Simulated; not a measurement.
# From PBE to G0W0: GaS/GaS (GaSe type bilayer), part 2 of 2

Aim: the quasiparticle gap of GaS/GaS (GaSe type bilayer), starting from PBE.

PBE, then G0W0 on it, plane waves, PAW. Known limits of the many-body steps: finite bands, screening cutoff and k mesh; no spin-orbit coupling in G0W0; d shells not analysed; screening cutoff under 40 eV in some runs.

So far. Step 2 (The PBE band structure): Over mesh and path the gap is 2.074 eV, from k = (0.100, 0.000, 0.000) to k = (0.500, 0.000, 0.000). The least direct gap found is 2.172 eV, at k = Γ. On the 6×6×1 mesh alone the same run gives 2.102 eV, so that mesh misses an edge of PBE: 2.102 − 2.074 = +0.028 eV. The program's warnings for this run: xc potential rough in thin density.

### Step 4. Spin-orbit coupling

This run has two-component orbitals with spin-orbit coupling.

This step: DFT, PBE with spin-orbit coupling, plane waves, PAW; PAW set soft_1.

File input.yaml:

```yaml
crystal:
  lattice:
    - [3.5934401133, 0.0, 0.0]
    - [-1.7967200567, 3.1120104251, 0.0]
    - [0.0, 0.0, 47.9]
  atoms:
    - { symbol: Ga, position: [0.3333333333, 0.6666666667, 0.4452408482] }
    - { symbol: Ga, position: [0.3333333333, 0.6666666667, 0.3941073508] }
    - { symbol: S, position: [0.6666666667, 0.3333333333, 0.4679390523] }
    - { symbol: S, position: [0.6666666667, 0.3333333333, 0.3713227471] }
    - { symbol: Ga, position: [0.0, 0.0, 0.6058921626] }
    - { symbol: Ga, position: [0.0, 0.0, 0.5547562078] }
    - { symbol: S, position: [0.3333333333, 0.6666666667, 0.6286772529] }
    - { symbol: S, position: [0.3333333333, 0.6666666667, 0.5320696452] }
  periodic: [true, true, false]
kpoints:
  mp_grid: { grid: [6, 6, 1] }
  band_path:
    path:
      - [0.0, 0.0, 0.0]
      - [0.5, 0.0, 0.0]
      - [0.3333333333, 0.3333333333, 0.0]
      - [0.1, 0.0, 0.0]
    npoints: 1
hamiltonian:
  xc: pbe
  pseudopotentials: { kind: paw_fr, paw: { folder: soft_1 } }
scf:
  occupations: { method: fixed }
  n_extra_bands: 12
magnetization:
  noncollinear: true
  spin_orbit: true
output:
  eigenvalues: true
  write_density: true
  write_potential: true
  elf: true
  volumetric_format: npy
```

On the command line:

```
> dft run input.yaml --threads 4 --pin off --max-ram 17510MiB --backend cpu --events-out ev --progress --plain --runs-dir out
```

Numbers of over 12 decimals in the logs are rounded to 6 here.

Output:

```text
[...]
non-collinear run that drives no moment, with spin-orbit: no starting moment large enough to seed its density (crystal.atoms[].spin), no starting occupations that ask for one, no magnetisation constraint and no magnetic field, so the semilocal B_xc is pinned to zero
Crystal: 8 atoms, lattice volume = 535.657 Å³
Basis set: ecut = 420 eV, 10277 PW (Γ)
Bands: 88, of which v1, the nominal top of the filled ones, is band 76 counted from 1 (75 counted from 0)
Symmetry: 6 space group operations + 6 with time reversal
[...]
k-points: 7 of 36 (time reversal used)
Projection manifold: j_resolved (fully-relativistic pseudo-atomic orbitals)
[...]
SCF iter   1: F=—  HF=-18746.728175 eV  |F-HF|=—  |Δ(HF+E_count)|=         —  Δρ=2.48e-2  dr2=3.72e0  dr2_m=0.00e0 (ungated)  ethr=3.10e-3  |M|=0.00e0 ∫|m|=0.00e0 μB  |m|>n=0.0e0 m-floor=0.0e0 τ_xc=0.0e0  β_m=0.30  ⟨swp⟩=7.3  Hψ=3367  notcnv=0  defer=50
[...]
spin=Noncollinear: Resta preconditioning applied to the charge; magnetization (m_x, m_y, m_z) channels mix plain (no charge-response kernel on spin).
SCF iter   2: F=—  HF=-18746.008322 eV  |F-HF|=—  |Δ(HF+E_count)|=   7.20e-1  Δρ=1.64e-2  dr2=1.13e0  dr2_m=0.00e0 (ungated)  ethr=3.10e-3  |M|=0.00e0 ∫|m|=0.00e0 μB  |m|>n=0.0e0 m-floor=0.0e0 τ_xc=0.0e0  β_m=0.46  ⟨swp⟩=2.6  Hψ=933  notcnv=0  defer=48
[...]
SCF iter  11: F=-18745.870486 eV  HF=-18745.870486 eV  |F-HF|=1.51e-8  |Δ(HF+E_count)|=   1.51e-8  Δρ=2.16e-6  dr2=2.17e-8  dr2_m=0.00e0 (ungated)  ethr=1.32e-10  |M|=0.00e0 ∫|m|=0.00e0 μB  |m|>n=0.0e0 m-floor=0.0e0 τ_xc=0.0e0  ⟨swp⟩=23.3  Hψ=3874  notcnv=0
SCF 1 converged in 11 iterations: F = -18745.870486 eV  dr2 = 2.17e-8
[...]
SCF converged after 11 iterations
Magnetization: |M| = 0.0000 μB,  M = (+0.0000, +0.0000, +0.0000) μB
Absolute magnetization: 0.0000 μB (∫|m|)
  site 0: m = (+0.0000, +0.0000, +0.0000) μB, |m| = 0.0000 μB  (R = 0.97 Å)
  site 1: m = (+0.0000, +0.0000, +0.0000) μB, |m| = 0.0000 μB  (R = 0.97 Å)
  site 2: m = (+0.0000, +0.0000, +0.0000) μB, |m| = 0.0000 μB  (R = 0.97 Å)
  site 3: m = (+0.0000, +0.0000, +0.0000) μB, |m| = 0.0000 μB  (R = 0.97 Å)
  site 4: m = (+0.0000, +0.0000, +0.0000) μB, |m| = 0.0000 μB  (R = 0.97 Å)
  site 5: m = (+0.0000, +0.0000, +0.0000) μB, |m| = 0.0000 μB  (R = 0.97 Å)
  site 6: m = (+0.0000, +0.0000, +0.0000) μB, |m| = 0.0000 μB  (R = 0.97 Å)
  site 7: m = (+0.0000, +0.0000, +0.0000) μB, |m| = 0.0000 μB  (R = 0.97 Å)
Free energy (F): -18745.870486 eV
[...]
Internal energy: -18745.870486 eV  (E = F + TS)
E sigma→0 (E₀):  -18745.870486 eV
Fermi energy:    -5.956435 eV
[...]
--- Band table (eV; the first three rows and the last of 7) ---
  k-point 0: bands = [... 72 lower, -6.6763, -6.6763, -5.9564, -5.9564, -3.7865, -3.7865, -3.4094, -3.4094, ... 8 higher]
  k-point 1: bands = [... 72 lower, -6.4441, -6.4437, -5.9869, -5.9861, -2.7804, -2.7794, -2.6630, -2.6624, ... 8 higher]
  k-point 2: bands = [... 72 lower, -6.7743, -6.7719, -6.6398, -6.6373, -3.6159, -3.6156, -3.3999, -3.3989, ... 8 higher]
  k-point 6: bands = [... 72 lower, -7.6336, -7.6136, -7.5355, -7.5225, -3.5724, -3.5517, -3.5155, -3.4961, ... 8 higher]
```

The job ended after 2 min (4 threads of Arm Neoverse N1, shared host; peak memory 3.4 GiB).

Numbers from this step:

* gap: 2.072 eV
* valence top at: k = (0.100, 0.000, 0.000)
* conduction bottom at: M
* least direct gap: 2.170 eV
* cell height: 47.9 Å
* thickness between outer atoms: 12.33 Å
* ionisation potential (top face): 5.936 eV
* electron affinity (top face): 3.864 eV

Over mesh and listed points the gap is 2.072 eV, from k = (0.100, 0.000, 0.000) to k = (0.500, 0.000, 0.000). The least direct gap found is 2.170 eV, at k = Γ. On the 6×6×1 mesh alone the same run gives 2.100 eV, so that mesh misses an edge of PBE+SOC: 2.100 − 2.072 = +0.028 eV. PBE+SOC against PBE: 2.072 − 2.074 = −0.002 eV, with the same mesh, set of files (read in its fully relativistic form for the spin-orbit run) and cutoff, and both edges at the same k points. The spin-orbit run sees mesh and listed points alone, so its gap is an upper bound: the coupling can move an edge off these points, the more so as this crystal has no centre of inversion, and the change over the zone, its sign included where it is small, is not known. The program's warnings for this run: xc potential rough in thin density.

### Step 5. The runs together

Each gap is the least one over the points named; times are wall times on shared hosts, not benchmarks. A G0W0 time includes the run's own self-consistent start. Runs with listed points see these and the mesh alone, so an edge that moves elsewhere is missed. Rows marked * are further runs, not shown as steps, whose inputs differ from the G0W0 step on the same start in the columns given; solver thresholds can differ too. Symmetry makes (0.500, 0.000, 0.000) and (0.000, -0.500, 0.000) one point.

```
    level   mesh       files, cutoff  bands summed, screening                          points  gap (eV)            valence top       conduction bottom  least direct gap (eV)     time
      PBE  6×6×1  soft_1 PAW, 420 eV                        -                   mesh and path     2.074  (0.100, 0.000, 0.000)   (0.500, 0.000, 0.000)                  2.172     29 s
  PBE+SOC  6×6×1  soft_1 PAW, 420 eV                        -          mesh and listed points     2.072  (0.100, 0.000, 0.000)   (0.500, 0.000, 0.000)                  2.170    2 min
G0W0@PBE*  6×6×1  soft_1 PAW, 420 eV               237, 30 eV   all 7 irreducible mesh points     2.985                      Γ  (0.000, -0.500, 0.000)                  3.460  4.3 min
 G0W0@PBE  6×6×1  soft_1 PAW, 420 eV               534, 55 eV  6 of 7 irreducible mesh points     3.065                      Γ  (0.000, -0.500, 0.000)                  3.488   19 min
```

### Step 6. Results

```
PBE gap over mesh and path                       : 2.074 eV, from k = (0.100, 0.000, 0.000) to k = (0.500, 0.000, 0.000)
G0W0@PBE gap over 6 of 7 irreducible mesh points : 3.065 eV, from k = Γ to k = (0.000, -0.500, 0.000)
PBE+SOC gap over mesh and listed points          : 2.072 eV
GW settings                                      : 6×6×1 mesh, 496 empty bands, screening to 55 eV, PAW set soft_1 files
known limits                                     : finite bands, screening cutoff and k mesh; no spin-orbit coupling in G0W0; d shells not analysed; screening cutoff under 40 eV in some runs
```

Over 6 of 7 irreducible mesh points the G0W0 gap is 3.065 eV, from k = Γ to k = (0.000, -0.500, 0.000). The PBE gap of this run on the mesh is 2.102 eV. The two states that bound the G0W0 gap lie that far apart at the start, so the correction of the gap is 3.065 − 2.102 = +0.963 eV. The valence state moves by −6.418 − (−5.959) = −0.459 eV and the conduction state by −3.353 − (−3.857) = +0.504 eV, on the run's own scale; with 237 bands the edge states move by −0.192 and +0.692 eV, so the split between the edges depends on the bands and cutoff. Over mesh and path, PBE puts the valence top at k = (0.100, 0.000, 0.000), where no G0W0 correction was computed. The G0W0 gap over the whole zone is therefore not known from this run; at its settings it can only be equal to or under the 3.065 eV found, and no correction is carried over from another point. For the start itself the gap is 2.074 eV over mesh and path and 2.102 eV on the mesh of the G0W0 run. From 237 bands and 30 eV to 534 bands and 55 eV the gap moves by 3.065 − 2.985 = +0.080 eV; bands and screening cutoff rise together, so their parts are not told apart. Two runs can't test a law of convergence, so the limit is not known. PBE+SOC against PBE: 2.072 − 2.074 = −0.002 eV, with the same mesh, set of files (read in its fully relativistic form for the spin-orbit run) and cutoff, and both edges at the same k points. The spin-orbit run sees mesh and listed points alone, so its gap is an upper bound: the coupling can move an edge off these points, the more so as this crystal has no centre of inversion, and the change over the zone, its sign included where it is small, is not known. What spin-orbit coupling does to the G0W0 levels was not computed, so no sum with the G0W0 gap is formed. The G0W0 runs are scalar-relativistic. One-shot GW is known to converge slowly in bands for compounds with shallow d shells. The cell holds Ga; the filling of the d shell and its place against the gap were not analysed here. No pair of G0W0 runs that differ in the mesh alone is shown (6×6×1 is a supercell whose nearest images lie 22 Å apart), so the error from the mesh is not known here. G0W0 is shown with one set of atomic data (soft_1 PAW), so the error from the files is not known here. A screening cutoff under 40 eV is crude: G0W0@PBE with 237 bands at 30 eV.

[Paths, hosts, dates, memory and timing lines, banners, echoed tables and standing remarks are left out of the program output.]

[Logs are printed without paths, hosts, clocks, repeated set-up lines and the standing remarks that a program may print on its own settings, such as how far it seeks lower states.]

[Runs of the session that timed out or met a known fault of the program may be left out.]

[Cells called generated may have been cut or substituted from an entry of the Crystallography Open Database or the Materials Project.]

[Hosts, paths, dates, database ids (printed as entryN), source tags and the programs' standing remarks are cut or masked in the printed files.]
